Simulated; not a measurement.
# Stack of 1T-SnS2 under alpha-Ga2Se3 ferroelectric layer, shifted by a third of the diagonal in a perpendicular field

Aim: how the stack of 1T-SnS2 under alpha-Ga2Se3 ferroelectric layer, shifted by a third of the diagonal screens a field along its normal, and what the field does to its bands. A positive field points along +c.

Main program and level: unnamed code; plane-wave DFT, PBE-D3(BJ), built-in PAW.

Most raw output is cut from this account.

### 1. The starting structure

The cell holds 8 atoms: 2 S, 1 Sn, 3 Se and 2 Ga. Its edges and angles: a = 3.770 Å, b = 3.770 Å, c = 53.835 Å, α = 90.0°, β = 90.0°, γ = 120.0°. Regions: layer 1: 1T-SnS2, 3 atoms (2 S and 1 Sn); layer 2: alpha-Ga2Se3 ferroelectric layer, 5 atoms (3 Se and 2 Ga). Vacuum lies along c.

### 2. Relaxing the slab

The starting cell is a guess, so the in-plane lattice and the atoms are relaxed first, with the slab cut off from its images along the normal.

input.yaml

```yaml
crystal:
  lattice:
    - [3.77, 0.0, 0.0]
    - [-1.885, 3.2649157723, 0.0]
    - [0.0, 0.0, 53.8353152863]
  atoms:
    - { symbol: S, position: [0.6666666667, 0.3333333333, 0.3937935514] }
    - { symbol: Sn, position: [0.0, 0.0, 0.4106520655] }
    - { symbol: S, position: [0.3333333333, 0.6666666667, 0.4275105796] }
    - { symbol: Se, position: [0.3333333333, 0.6666666667, 0.4841648406] }
    - { symbol: Ga, position: [0.6666666667, 0.3333333333, 0.5071890585] }
    - { symbol: Se, position: [0.6666666667, 0.3333333333, 0.5521409639] }
    - { symbol: Ga, position: [0.0, 0.0, 0.5829874892] }
    - { symbol: Se, position: [0.3333333333, 0.6666666667, 0.6062064486] }
  periodic: [true, true, false]
kpoints:
  mp_grid: { grid: [12, 12, 1] }
hamiltonian:
  xc: pbe
  dispersion: d3bj
scf:
  occupations: { method: fermi_dirac, width: 0.05 }
  convergence: { dr2_threshold: 1.0e-09 }
relax:
  f_tol: 0.004
  max_steps: 90
  cell: {}
output:
  write_potential: true
  write_density: true
  volumetric_format: npy
```

Started as:

```sh
$ dft run input.yaml --threads 4 --pin off --max-ram 8192MiB --backend cpu --events-out ev --progress --plain --runs-dir out
```

Wall time 11 min (4 threads of Intel Xeon at 2.50GHz (Skylake/Cascade Lake), shared host); peak memory 1.5 GiB; 42 min of CPU time.

The steps of the relaxation:

```tsv
step	energy less that of the first step (eV)	largest force component (eV/Å)	volume (Å³)
1	0.0000	5.0777	662.64
2	-1.5930	3.1182	672.20
3	-2.3813	1.7703	672.63
4	-2.7803	0.7433	668.33
5	-2.9667	0.2457	662.07
6	-3.0659	0.1366	654.13
7	-3.0981	0.2735	652.02
8	-2.9620	1.6872	649.34
9	-3.1025	0.1436	649.23
10	-3.1035	0.0878	649.39
11	-3.1026	0.1365	651.83
12	-3.1042	0.0109	650.64
13	-3.1043	0.0020	650.97
14*	-3.1036	0.0020	650.97
```

Relaxation steps marked * repeat the geometry before them on a plane-wave basis chosen anew for their cell, so energy and pressure can jump there. Relaxation steps 8, 11 were tried and not accepted.

The run keeps the 6 symmetry operations that it works with, so distortions that break them were not tested.

```tsv
cell as run	before	after	change
a (Å)	3.770	3.737	-0.9 %
b (Å)	3.770	3.737	-0.9 %
```

The atoms that moved most (Å, along periodic axes as changes of fractional coordinates times the final cell, across vacuum about the mean position):

```tsv
atom	dx	dy	dz	length
S1	0.000	0.000	-1.233	1.233
Sn2	0.000	0.000	-0.684	0.684
Se4	0.000	0.000	0.527	0.527
Ga5	0.000	0.000	0.459	0.459
Se6	0.000	0.000	0.385	0.385
Se8	0.000	0.000	0.352	0.352
Ga7	0.000	0.000	0.324	0.324
S3	0.000	0.000	-0.129	0.129
```

This step gave:

* energy at zero smearing: -31807.3673 eV

The lattice constant a goes from 3.770 to 3.737 Å.

### 3. Single point, field 0, start network

A sawtooth potential applies the field, turning back in the middle of the vacuum. With the dipole correction the typed value is the field outside the slab. The induced dipole is small, so the SCF threshold is tight.

The cell differs from the one that the last finished run ended in (c 53.835 → 31.020 Å).

input.yaml

```yaml
crystal:
  lattice:
    - [3.7366505195, 0.0, 0.0]
    - [-1.8683252597, 3.2360342749, 0.0]
    - [0.0, 0.0, 31.0204128101]
  atoms:
    - { symbol: S, position: [0.6666666667, 0.3333333333, 0.2901315355] }
    - { symbol: Sn, position: [0.0, 0.0, 0.3370956547] }
    - { symbol: S, position: [0.3333333333, 0.6666666667, 0.3842631926] }
    - { symbol: Se, position: [0.3333333333, 0.6666666667, 0.5037232558] }
    - { symbol: Ga, position: [0.6666666667, 0.3333333333, 0.5414950547] }
    - { symbol: Se, position: [0.6666666667, 0.3333333333, 0.6171093143] }
    - { symbol: Ga, position: [0.0, 0.0, 0.6686688954] }
    - { symbol: Se, position: [0.3333333333, 0.6666666667, 0.7098684645] }
kpoints:
  mp_grid: { grid: [12, 12, 1] }
  band_path:
    path: [[0, 0, 0], [0.5, 0, 0], [0.33333333, 0.33333333, 0], [0, 0, 0]]
    npoints: 16
hamiltonian:
  xc: pbe
  dispersion: d3bj
scf:
  occupations: { method: fermi_dirac, width: 0.02585 }
  convergence: { dr2_threshold: 1.0e-10 }
efield:
  axis: 3
  dipole_correction: true
  ramp_position: 0.97
  ramp_width: 0.06
  amplitude: 0
output:
  dos: { projected: true, e_range: [-6, 5] }
  write_potential: true
  write_density: true
  volumetric_format: npy
  elf: true
```

Wall time 55 s (4 threads); peak memory 1.3 GiB; 3.5 min of CPU time.

This step gave:

```yaml
energy_at_zero_smearing: -31807.3684 eV
work_function_upper_face: 5.854 eV
work_function_lower_face: 5.320 eV
dipole_along_the_normal: -0.03569 e·Å
step_between_the_vacuum_levels: 0.5341 eV
```

Running mean over a fixed 2.7 Å (it still follows the layers) of the planar mean; the ramp of the sawtooth is left out. Electron's electrostatic potential energy less the Fermi level against z:

z (Å), electron's electrostatic potential energy less the Fermi level (eV) and a bar from the least value:
```
        4       5.32 ############################
        5       5.32 ############################
        6       5.29 ############################
        7       4.68 ###########################
        8       1.17 #################
        9      -2.45 ######
       10      -4.59 
       11      -4.50 
       12      -2.30 #######
       13       1.17 #################
       14       2.60 #####################
       15      -0.76 ###########
       16      -4.02 ##
       17      -3.03 ####
       18      -1.38 #########
       19      -1.15 ##########
       20      -3.15 ####
       21      -3.63 ###
       22      -1.81 ########
       23       1.96 ###################
       24       4.98 ###########################
       25       5.81 ##############################
       26       5.85 ##############################
       27       5.85 ##############################
```

The density of states has structure finer than the step of the table below, so its rows give means over 0.25 eV, whole bins alone (the curve runs from -6 to 1.99 eV). Peaks (eV: height): -4.430: 8.50, -3.410: 8.61, -2.220: 10.8, -1.810: 14.8, -1.290: 19.5, -0.760: 11.6, 1.200: 15.9.

Density of states against energy, zero at the Fermi level; means over each step:

energy (eV), density of states (states/eV a cell) and a bar:
```
    -5.75        0.7 
    -5.50        2.0 ####
    -5.25        2.8 #######
    -5.00        1.7 ###
    -4.75        2.1 #####
    -4.50        4.4 ############
    -4.25        6.2 ##################
    -4.00        5.1 ###############
    -3.75        5.3 ###############
    -3.50        5.7 #################
    -3.25        3.8 ##########
    -3.00        5.1 ###############
    -2.75        5.1 ###############
    -2.50        5.8 #################
    -2.25        7.1 #####################
    -2.00        7.2 ######################
    -1.75        9.7 ##############################
    -1.50        4.0 ###########
    -1.25        5.3 ###############
    -1.00        1.5 ###
    -0.75        4.3 ############
    -0.50        2.9 #######
    -0.25        2.1 #####
     0.00        0.7 
     0.25        0.8 #
     0.50        1.0 #
     0.75        1.5 ###
     1.00        3.2 ########
     1.25        2.8 #######
     1.50        1.3 ##
     1.75        3.0 ########
```

Projected DOS per atom over height of the atomic layer and energy from the Fermi level. Layers: S Sn S Se Ga Se Ga Se from below.

Ten even steps from '_' (0.00 states/eV) to '@' (3.07 states/eV), each cell a mean:
```
______..::..::..
____________..__
::--::__________
......__________
__..____________
________________
__________==__--
__________==__++
__________::__==
..__....__--__++
@@__@@::__::__::
**__++--__::..::
::__::++..::..::
::__..++........
--..--::....__..
--..--::..::....
::..::--::::....
....::--..--::::
......__________
::..::__________
......__________
________________
```
Columns: height of the atomic layer (Å) from 9 to 22.0 (not evenly spaced); rows upwards: energy from the Fermi level (eV) from -5.96 to 1.96.

The electronic bands at the labelled points (eV, zero at the Fermi level):

```tsv
point	band 47	band 48	band 49	band 50	band 51	band 52	band 53	band 54
Γ	-0.35	-0.35	-0.21	-0.21	0.59	1.27	2.12	2.20
halfway	-1.64	-1.53	-1.25	-0.13	0.92	1.83	2.52	3.25
M	-1.87	-1.80	-1.27	-0.39	-0.01	1.08	1.53	2.66
halfway	-2.14	-1.85	-1.63	-0.76	0.73	1.75	2.13	3.61
K	-2.22	-2.06	-1.97	-0.72	1.10	1.81	2.36	3.98
halfway	-1.79	-1.44	-1.05	-0.81	1.20	2.23	2.96	3.78
Γ	-0.35	-0.35	-0.21	-0.21	0.59	1.27	2.12	2.20
```

ELF in the ca plane at fractional y = 0.333, with atoms of S and Ga and Se within 0.2 Å of it. It is the smooth field of the valence electrons, not physical close to the nuclei.

Ten even steps from '0' (0.00) to '9' (0.92), each cell a mean:
```
00000000000000125788887421234331000134543222
00000000000000257999788621011100000011222112
00000000000001368996148730000000000001221002
00000000000001368996148730000000000001221002
00000000000000257998788620001100000011222112
00000000000000135788887421233321000134443222
00000000000000002355654222466653001356665422
00000000000000000001122223578875101577776420
00000000000000000000122223588875101577776420
00000000000000001245553222467763001466766421
```
Columns run along c (16.0 Å, from fractional 0.06 to 0.57 of the cell), rows up along a (3.7 Å). Atoms in or near the plane, at fractional coordinates: S at (0.29, 0.67), Ga at (0.54, 0.67).

Electrostatic potential energy in the ca plane at fractional y = 0.333, with atoms of S and Ga and Se within 0.2 Å of it. With pseudopotentials it is smooth inside the atoms' cores, unlike the true potential.

Ten even steps from '0' (-23 eV) to '9' (6 eV), each cell a mean:
```
86567777888999999998876446787545788888899999
51004788899999999999862001574122278999999999
20000788999999999999850000351354158999999999
20000688999999999999850000251354158999999999
50003788899999999999862001573132278999999999
85457778888999999998876435787534688888899999
98887766778899999998777778899888887788789999
99987545677789999987667888999999877677678999
99987545677789999987667889999999876677678999
99887666778899999998777788899888887777789999
```
Columns run along c (16.0 Å, from fractional 0.26 to 0.78 of the cell; values clipped at the 3rd and 97th percentile), rows up along a (3.7 Å). Atoms in or near the plane, at fractional coordinates: S at (0.29, 0.67), Ga at (0.54, 0.67), Se at (0.62, 0.67).

Valence density in the ca plane at fractional y = 0.333, with atoms of S and Ga and Se within 0.2 Å of it. It is the smooth field of the valence electrons, not physical close to the nuclei.

Ten steps, logarithmic in the rise over the least value, from '0' (0 e/Å³) to '9' (25 e/Å³), each cell a mean:
```
00000000000000000012221110000000000000111211
00000000000000000123332110000000000000113542
00000000000000000133233210000000000000126994
00000000000000000133233210000000000000126994
00000000000000000123332100000000000000114652
00000000000000000012222110000000000000112221
00000000000000000001111111111100000001111110
00000000000000000000001111222110000011111100
00000000000000000000001111222110000011111100
00000000000000000000111111111100000001111100
```
Columns run along c (16.0 Å, from fractional 0.06 to 0.57 of the cell), rows up along a (3.7 Å). Atoms in or near the plane, at fractional coordinates: S at (0.29, 0.67), Ga at (0.54, 0.67).

The work function of the upper face is 5.85 eV.

### 4. Atoms held, field 0.1 V/Å

Changes to input.yaml since step 3:

```diff
@@ -28,7 +28,6 @@
   dipole_correction: true
-  ramp_position: 0.97
-  ramp_width: 0.06
-  amplitude: 0
+  ramp_position: 0.9645
+  ramp_width: 0.0758
+  amplitude: 0.1
 output:
-  dos: { projected: true, e_range: [-6, 5] }
   write_potential: true
@@ -36,2 +35 @@
   volumetric_format: npy
-  elf: true
```

Wall time 57 s (4 threads); peak memory 1.2 GiB; 3.6 min of CPU time.

The dipole is 0.0634 e·Å, 0.0990 e·Å from its value without field.

### 5. Single point, field -0.1 V/Å

Changes to input.yaml since step 4:

```diff
@@ -30,3 +30,3 @@
   ramp_width: 0.0758
-  amplitude: 0.1
+  amplitude: -0.1
 output:
```

Wall time 61 s (4 threads); peak memory 1.2 GiB; 3.8 min of CPU time.

The dipole is -0.135 e·Å, -0.0990 e·Å from its value without field, and the gap 0.046 eV.

### 6. Response, atoms held

This step: plane-wave DFT, PBE-D3(BJ), built-in PAW; response to a field along the normal, atoms held.

The dipoles give the slope, and the difference of two potentials shows where the field is screened.

Numbers from this step:

* equivalent conductor thickness p/(ε₀AE): 14.82 Å
* distance between the outer atoms: 13.02 Å

Table of dipole of the cell by applied field:

```tsv
applied field (V/Å)	dipole of the cell (e·Å)
-0.1000	-0.135
0.0000	-0.0357
0.1000	0.0634
```

Local field over the applied field, running mean. From the potentials at -0.1 and 0.1 V/Å; running mean over 2.8 Å. The local field over applied field by z:

```tsv
z (Å)	local field over applied field
4.5	0.999
5.0	0.997
5.5	0.990
6.0	0.971
6.5	0.922
7.0	0.824
7.5	0.684
8.0	0.521
8.5	0.355
9.0	0.213
9.5	0.112
10.0	0.0572
10.5	0.0340
11.0	0.0289
11.5	0.0278
12.0	0.0260
12.5	0.0272
13.0	0.0339
13.5	0.0381
14.0	0.0394
14.5	0.0351
15.0	0.0256
15.5	0.0152
16.0	0.00745
16.5	0.00123
17.0	-0.00524
17.5	-0.0112
18.0	-0.0128
18.5	-0.00552
19.0	0.0111
19.5	0.0250
20.0	0.0280
20.5	0.0324
21.0	0.0506
21.5	0.0875
22.0	0.168
22.5	0.302
23.0	0.470
23.5	0.636
24.0	0.783
24.5	0.894
25.0	0.957
25.5	0.984
26.0	0.995
26.5	0.998
```

Electrons, planar mean, per unit field. Induced electron density against z:

```tsv
z (Å)	induced electron density (e/Å³ per V/Å)
4.5	2.8e-6
5.0	9.8e-6
5.5	3.3e-5
6.0	1.1e-4
6.5	3.2e-4
7.0	8.8e-4
7.5	0.00207
8.0	0.00336
8.5	0.00246
9.0	0.00139
9.5	3.2e-4
10.0	-4.6e-4
10.5	-2.0e-4
11.0	5.7e-4
11.5	4.0e-6
12.0	1.9e-4
12.5	-2.5e-4
13.0	-3.6e-4
13.5	-1.3e-4
14.0	1.1e-4
14.5	2.9e-4
15.0	2.3e-4
15.5	5.7e-5
16.0	1.4e-5
16.5	-3.7e-5
17.0	-1.8e-5
17.5	2.4e-4
18.0	1.9e-4
18.5	-2.1e-5
19.0	-3.2e-4
19.5	-6.9e-4
20.0	-5.2e-4
20.5	7.0e-4
21.0	9.3e-4
21.5	-5.8e-4
22.0	-0.00139
22.5	-0.00186
23.0	-0.00329
23.5	-0.00248
24.0	-0.00118
24.5	-4.7e-4
25.0	-1.7e-4
25.5	-5.7e-5
26.0	-1.8e-5
26.5	-5.3e-6
```

The smaller of the gaps on the path and on the k-mesh, counted as 0 under 0.03 eV. The gap by applied field:

```tsv
applied field (V/Å)	gap (eV)
-0.1000	0.0462
0.0000	0
0.1000	0
```

By hand: between -0.1 and 0.1 V/Å the dipole changes by 0.1980 e·Å, a slope of 0.9900 e·Å²/V. A perfect conductor of thickness t has p = ε₀AEt, so t = 180.95 × 0.9900 / 12.092 = 14.82 Å (e/ε₀ = 180.95 V·Å, A in Å²).

The induced dipole is that of a conductor 14.82 Å thick.

### 7. What came out

```json
{
 "gap without field": "none",
 "work function, upper face": "5.85 eV",
 "step between the vacuum levels": "0.534 eV",
 "equivalent conductor thickness, atoms held": "14.8 Å"
}
```

The induced dipole equals that of a perfect conductor 14.82 Å thick, while the outer atoms lie 13.02 Å apart. The two faces differ: the vacuum level above lies 0.53 eV higher than the one below. A gap of 0.05 eV has opened at -0.1 V/Å. Spin-orbit coupling is left out, which matters for the bands of elements this heavy.

[Logs are printed without paths, hosts, clocks, repeated set-up lines and the standing remarks that a program may print on its own settings, such as how far it seeks lower states.]

[Hosts, paths, dates, database ids (printed as entryN), source tags and the programs' standing remarks are cut or masked in the printed files.]

[Maps of the electrostatic potential energy from the program leave out the sawtooth potential of an applied field or a dipole correction, so their vacuum need not be flat; planar profiles and work functions include it.]

[The density of states shown here was stored with 400 of the rows of the run's finer table, so its peaks can read low, often by over a quarter, or be missed, and its means over a window can be off by a tenth or more.]
